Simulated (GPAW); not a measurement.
# Does Zn15CrTe16 (ZnTe32 Cr1) carry moments in GPAW?, part 2 of 2

Wanted: the moments of Zn15CrTe16 (ZnTe32 Cr1) and the energy gained by spin polarisation.

GPAW 26.7.0; PBE; plane waves with GPAW's PAW setups, scalar-relativistic.

So far. Step 2 (Start 1: ferro +): After 35 cycles the largest moment stands at 3.33 μB.

### Step 3. Start 2: no spin polarisation

A run without seeds gives the energy of the state without moments.

nospin.py reads:

```python
import json
import numpy as np
from ase import Atoms
from ase.parallel import paropen, parprint
from gpaw import GPAW

atoms = Atoms(['Cr', 'Te', 'Zn', 'Te', 'Zn', 'Te', 'Zn', 'Te', 'Zn', 'Te', 'Zn', 'Te', 'Zn', 'Te', 'Zn', 'Te', 'Zn', 'Te', 'Zn', 'Te', 'Zn', 'Te', 'Zn', 'Te', 'Zn', 'Te', 'Zn', 'Te', 'Zn', 'Te', 'Zn', 'Te'],
    cell=[[12.208, 0.0, 0.0],
         [0.0, 12.208, 0.0],
         [0.0, 0.0, 6.104]],
    scaled_positions=[[0.0, 0.0, 0.0],
         [0.125, 0.125, 0.25],
         [0.0, 0.25, 0.5],
         [0.125, 0.375, 0.75],
         [0.25, 0.0, 0.5],
         [0.375, 0.125, 0.75],
         [0.25, 0.25, 0.0],
         [0.375, 0.375, 0.25],
         [0.0, 0.5, 0.0],
         [0.125, 0.625, 0.25],
         [0.0, 0.75, 0.5],
         [0.125, 0.875, 0.75],
         [0.25, 0.5, 0.5],
         [0.375, 0.625, 0.75],
         [0.25, 0.75, 0.0],
         [0.375, 0.875, 0.25],
         [0.5, 0.0, 0.0],
         [0.625, 0.125, 0.25],
         [0.5, 0.25, 0.5],
         [0.625, 0.375, 0.75],
         [0.75, 0.0, 0.5],
         [0.875, 0.125, 0.75],
         [0.75, 0.25, 0.0],
         [0.875, 0.375, 0.25],
         [0.5, 0.5, 0.0],
         [0.625, 0.625, 0.25],
         [0.5, 0.75, 0.5],
         [0.625, 0.875, 0.75],
         [0.75, 0.5, 0.5],
         [0.875, 0.625, 0.75],
         [0.75, 0.75, 0.0],
         [0.875, 0.875, 0.25]],
    pbc=True)
atoms.calc = GPAW(mode={'name': 'pw', 'ecut': 450},
    xc='PBE',
    kpts={'size': (3, 3, 5), 'gamma': True},
    occupations={'name': 'fermi-dirac', 'width': 0.05},
    convergence={'density': 1e-05, 'energy': 1e-05},
    maxiter=200,
    mixer={'name': 'pulay', 'beta': 0.05, 'nmaxold': 6, 'weight': 50},
    symmetry={'tolerance': 1e-4},
    txt='nospin.txt')
e = atoms.get_potential_energy(force_consistent=True)
res = {'free_energy': e, 'energy_sigma0': atoms.get_potential_energy(), 'fermi_energy': atoms.calc.get_fermi_level()}
parprint(f'free energy: {e:.6f} eV')
atoms.calc.write('nospin.gpw')
with paropen('results.json', 'w') as f:
    json.dump(res, f)
```

Launch:

```sh
OMP_NUM_THREADS=1 mpirun -n 4 gpaw python nospin.py > nospin.log
```

Numbers of over 12 decimals in the logs are rounded to 6 here.

Log:

```text
free energy: -90.126797 eV

--- nospin.txt ---
Input parameters:
  mode=PW(ecut=450),
  convergence={'density': 1e-05, 'energy': 1e-05},
  kpts=MonkhorstPack(size=(3, 3, 5), gamma=True),
  maxiter=200,
  mixer=Pulay(name='pulay', nmaxold=6, beta=0.05, weight=50, sigma=0.015, g_ss=None),
  occupations=Occupations(name='fermi-dirac', width=0.05),
  symmetry=Symmetry(tolerance=0.0001),
  xc=XC(name='PBE')

Diagonalizing LCAO Hamiltonian
Converting LCAO to pw mode
        .-----------------------------.
       /|                             |
      / |                             |
     /  |  Te             Te          |
    /   |        Te             Te    |
   /  Zn|            Zn               |
  /    Te         Te  Te         Te   |
 *      .---Zn-------------Zn---------.
 |     / Te  Te         Te  Te       /
 | Zn /       Zn  Zn         Zn     /
 |   Zn  Zn    Te  Zn   Zn    Te   /
 |  / Te             Te           /
 | /      Zn             Zn      /
 |/                             /
 Cr-------------Zn-------------*

Atoms  # Å, Bohr magnetons
|    | symbol |         x |         y |        z |    initial magnetic moments |
|----|--------|-----------|-----------|----------|-----------------------------|
|  0 |     Cr |  0.000000 |  0.000000 | 0.000000 | ( 0.0000,  0.0000,  0.0000) |
|  1 |     Te |  1.526000 |  1.526000 | 1.526000 | ( 0.0000,  0.0000,  0.0000) |
|  2 |     Zn |  0.000000 |  3.052000 | 3.052000 | ( 0.0000,  0.0000,  0.0000) |
|  3 |     Te |  1.526000 |  4.578000 | 4.578000 | ( 0.0000,  0.0000,  0.0000) |
|  4 |     Zn |  3.052000 |  0.000000 | 3.052000 | ( 0.0000,  0.0000,  0.0000) |
|  5 |     Te |  4.578000 |  1.526000 | 4.578000 | ( 0.0000,  0.0000,  0.0000) |
|  6 |     Zn |  3.052000 |  3.052000 | 0.000000 | ( 0.0000,  0.0000,  0.0000) |
|  7 |     Te |  4.578000 |  4.578000 | 1.526000 | ( 0.0000,  0.0000,  0.0000) |
|  8 |     Zn |  0.000000 |  6.104000 | 0.000000 | ( 0.0000,  0.0000,  0.0000) |
|  9 |     Te |  1.526000 |  7.630000 | 1.526000 | ( 0.0000,  0.0000,  0.0000) |
| 10 |     Zn |  0.000000 |  9.156000 | 3.052000 | ( 0.0000,  0.0000,  0.0000) |
| 11 |     Te |  1.526000 | 10.682000 | 4.578000 | ( 0.0000,  0.0000,  0.0000) |
| 12 |     Zn |  3.052000 |  6.104000 | 3.052000 | ( 0.0000,  0.0000,  0.0000) |
| 13 |     Te |  4.578000 |  7.630000 | 4.578000 | ( 0.0000,  0.0000,  0.0000) |
| 14 |     Zn |  3.052000 |  9.156000 | 0.000000 | ( 0.0000,  0.0000,  0.0000) |
| 15 |     Te |  4.578000 | 10.682000 | 1.526000 | ( 0.0000,  0.0000,  0.0000) |
| 16 |     Zn |  6.104000 |  0.000000 | 0.000000 | ( 0.0000,  0.0000,  0.0000) |
| 17 |     Te |  7.630000 |  1.526000 | 1.526000 | ( 0.0000,  0.0000,  0.0000) |
| 18 |     Zn |  6.104000 |  3.052000 | 3.052000 | ( 0.0000,  0.0000,  0.0000) |
| 19 |     Te |  7.630000 |  4.578000 | 4.578000 | ( 0.0000,  0.0000,  0.0000) |
| 20 |     Zn |  9.156000 |  0.000000 | 3.052000 | ( 0.0000,  0.0000,  0.0000) |
| 21 |     Te | 10.682000 |  1.526000 | 4.578000 | ( 0.0000,  0.0000,  0.0000) |
| 22 |     Zn |  9.156000 |  3.052000 | 0.000000 | ( 0.0000,  0.0000,  0.0000) |
| 23 |     Te | 10.682000 |  4.578000 | 1.526000 | ( 0.0000,  0.0000,  0.0000) |
| 24 |     Zn |  6.104000 |  6.104000 | 0.000000 | ( 0.0000,  0.0000,  0.0000) |
| 25 |     Te |  7.630000 |  7.630000 | 1.526000 | ( 0.0000,  0.0000,  0.0000) |
| 26 |     Zn |  6.104000 |  9.156000 | 3.052000 | ( 0.0000,  0.0000,  0.0000) |
| 27 |     Te |  7.630000 | 10.682000 | 4.578000 | ( 0.0000,  0.0000,  0.0000) |
| 28 |     Zn |  9.156000 |  6.104000 | 3.052000 | ( 0.0000,  0.0000,  0.0000) |
| 29 |     Te | 10.682000 |  7.630000 | 4.578000 | ( 0.0000,  0.0000,  0.0000) |
| 30 |     Zn |  9.156000 |  9.156000 | 0.000000 | ( 0.0000,  0.0000,  0.0000) |
| 31 |     Te | 10.682000 | 10.682000 | 1.526000 | ( 0.0000,  0.0000,  0.0000) |

Unit cell  # Å
| periodic |         x |         y |        z |   lengths |    angles |
|----------|-----------|-----------|----------|-----------|-----------|
|      yes | 12.208000 |  0.000000 | 0.000000 | 12.208000 | 90.000000 |
|      yes |  0.000000 | 12.208000 | 0.000000 | 12.208000 | 90.000000 |
|      yes |  0.000000 |  0.000000 | 6.104000 |  6.104000 | 90.000000 |

Number of symmetries: 8

BZ-sampling:
  Number of BZ points: 45
  Number of IBZ points: 9

  Monkhorst-Pack size: [3, 3, 5]
  Monkhorst-Pack shift: [0, 0, 0]

Plane wave coefficients: 19760
Cutoff: 450.000000 eV

Spin-components: 1 (collinear spins)
Bands:           174
Projectors:      176
Spin-degeneracy: 2
Datatype:        complex128

Parallelization:
  kpt:    2
  domain: 2
  band:   1

Density:
  Valence electrons: 282.0
  Components: 1
  Grid points: [60 60 30]
  Charge: 0.0  # |e|

Potential:
  Grid points: [60 60 30]

[... setups left out ...]
Reference energy: -3718153.212185  # eV

eigensolver:
  PPCG
  Converge bands: occupied
  niter=2

density mixing:
  Pulay-Mixer
  Linear mixing parameters: 0.05
  Old densities: 6
  Fourier metric: weight=50, sigma=0.015

occupation numbers:
  Fermi-Dirac:
    width: 0.0500  # eV

poisson solver:
  ecut: 3600.000000  # eV

xc functional:
  name: PBE with 2 nearest neighbor stencil

convergence criteria:
- Maximum integral of absolute [dens]ity change: 1e-05 electrons / valence electron
- Maximum [total energy] change in last 3 cyles: 1e-05 eV / valence electron
- Maximum integral of absolute [eigenst]ate change: 4e-08 eV^2 / valence electron
maximum number of iterations: 200

SCF iterations
|iter     |      energy | eigst |  dens |
|---------|-------------|-------|-------|
|iter:   1|       0s |  -91.851841 | +1.28 |       |
|iter:   2|      21s |  -91.844482 | +0.29 | -1.26 |
|iter:   3|      41s |  -90.878277 | -0.54 | -1.32 |
|iter:   4|      62s |  -90.101494 | -0.48 | -1.40 |
|iter:   5|      83s |  -90.083755 | -1.17 | -1.58 |
|iter:   6|     104s |  -90.084721 | -1.45 | -1.63 |
|iter:   7|     124s |  -90.114389 | -1.54 | -1.72 |
|iter:   8|     145s |  -90.135219 | -1.60 | -2.09 |
|iter:   9|     166s |  -90.116567 | -2.20 | -2.39 |
|iter:  10|     186s |  -90.122648 | -2.57 | -2.47 |
[... 16 iterations left out ...]
|iter:  27|     544s |  -90.113381c| -5.70 | -4.57 |
|iter:  28|     565s |  -90.113380c| -5.79 | -4.63 |
|iter:  29|     586s |  -90.113383c| -5.98 | -5.00c|
|iter:  30|     606s |  -90.113387c| -6.10 | -5.09c|
|iter:  31|     627s |  -90.113389c| -6.26 | -5.27c|
|iter:  32|     648s |  -90.113389c| -6.38 | -5.52c|
|iter:  33|     669s |  -90.113389c| -6.54 | -5.57c|
|iter:  34|     689s |  -90.113390c| -6.71 | -5.60c|
|iter:  35|     710s |  -90.113390c| -6.86 | -5.62c|
|iter:  36|     721s |  -90.113390c| -7.59c| -5.63c|

Converged in 36 steps
Energy contributions relative to reference atoms: (reference = -3718153.212185)

Energy contributions:
  Kinetic:         179.509508
  Coulomb:        -158.636924
  Zero:              2.494150
  External:          0.000000
  Xc:             -113.466718
  Entropy:          -0.026814
  Spinorbit:         0.000000
  ----------------------------
  Free energy:     -90.126797
  Extrapolated:    -90.113390

dipole moment: (-99.195740, -99.195740, -96.072547)  # |e|*Ang

Fermi level: 5.075
Eigenvalues  # (at kpt = [0.000, 0.000, 0.000])
| band index |      eig [eV] | occ [0-2] |
|------------|---------------|-----------|
|          0 |        -7.718 |     2.000 |
|        ... |               |           |
|        133 |         2.998 |     2.000 |
|        134 |         2.998 |     2.000 |
|        135 |         3.077 |     2.000 |
|        136 |         3.804 |     2.000 |
|        137 |         3.824 |     2.000 |
|        138 |         3.824 |     2.000 |
|        139 |         4.686 |     1.999 |
|        140 |         4.704 |     1.999 |
|        141 |         5.367 |     0.006 |
|        142 |         5.372 |     0.005 |
|        143 |         5.453 |     0.001 |
|        144 |         5.453 |     0.001 |
|        145 |         6.404 |     0.000 |
|        146 |         6.437 |     0.000 |
|        147 |         6.477 |     0.000 |
|        148 |         6.538 |     0.000 |
|        ... |               |           |
|        173 |         9.240 |     0.000 |

Gap: 0.286 eV
Transition (v -> c):
  (s=0, k=2, n=140, [0.00, 0.00, 0.40]) -> (s=0, k=1, n=141, [0.00, 0.00, 0.20])
Direct/indirect transitions are different
Direct gap: 0.337 eV
Transition at: (s=0, k=8, n=140, [0.33, 0.33, 0.40])
```

Elapsed: 13 min, on 4 MPI ranks of Arm Neoverse V2, shared host; peak memory 2.1 GiB.

Numbers from this step:

```yaml
final_state: non-magnetic (no spin polarisation)
```

It lies 1583 meV a seeded atom over the first start.

### Step 4. The states side by side

These are free energies at a smearing of 0.05 eV, so its entropy term is in the differences. They are divided by the number of seeded atoms, so that cells of unlike size compare.

Orders:

| start | final state | typed order kept | energy over the lowest (meV a seeded atom) | largest site moment (μB) | net moment (μB a primitive cell) | mesh matched | CPU time (s) |
| --- | --- | --- | --- | --- | --- | --- | --- |
| ferro + | ferromagnetic | yes | 0 | 3.331 | 4 | yes | 5795 |
| no spin polarisation | non-magnetic | - | 1583 | 0 | 0 | yes | 3007 |

### Step 5. What came out

| Property | Result |
| --- | --- |
| lower run | with moments |
| largest site moment | 3.33 μB |
| energy gained by spin polarisation | 1583 meV a seeded atom |

The crystal holds moments, up to 3.33 μB, and gains 1583 meV a seeded atom by them. No antiferromagnetic order was tried, so the session says nothing on how the moments order.

[Logs and program files are shortened in this print: banners, set-up blocks, solver, clock and traceback lines can be left out without a mark of their own.]

[Logs are printed without paths, hosts, clocks, repeated set-up lines and the standing remarks that a program may print on its own settings, such as how far it seeks lower states.]

[Hosts, paths, dates, database ids (printed as entryN), source tags and the programs' standing remarks are cut or masked in the printed files.]

[Where a cell is said to come from a database of computed structures, the database is the Materials Project.]
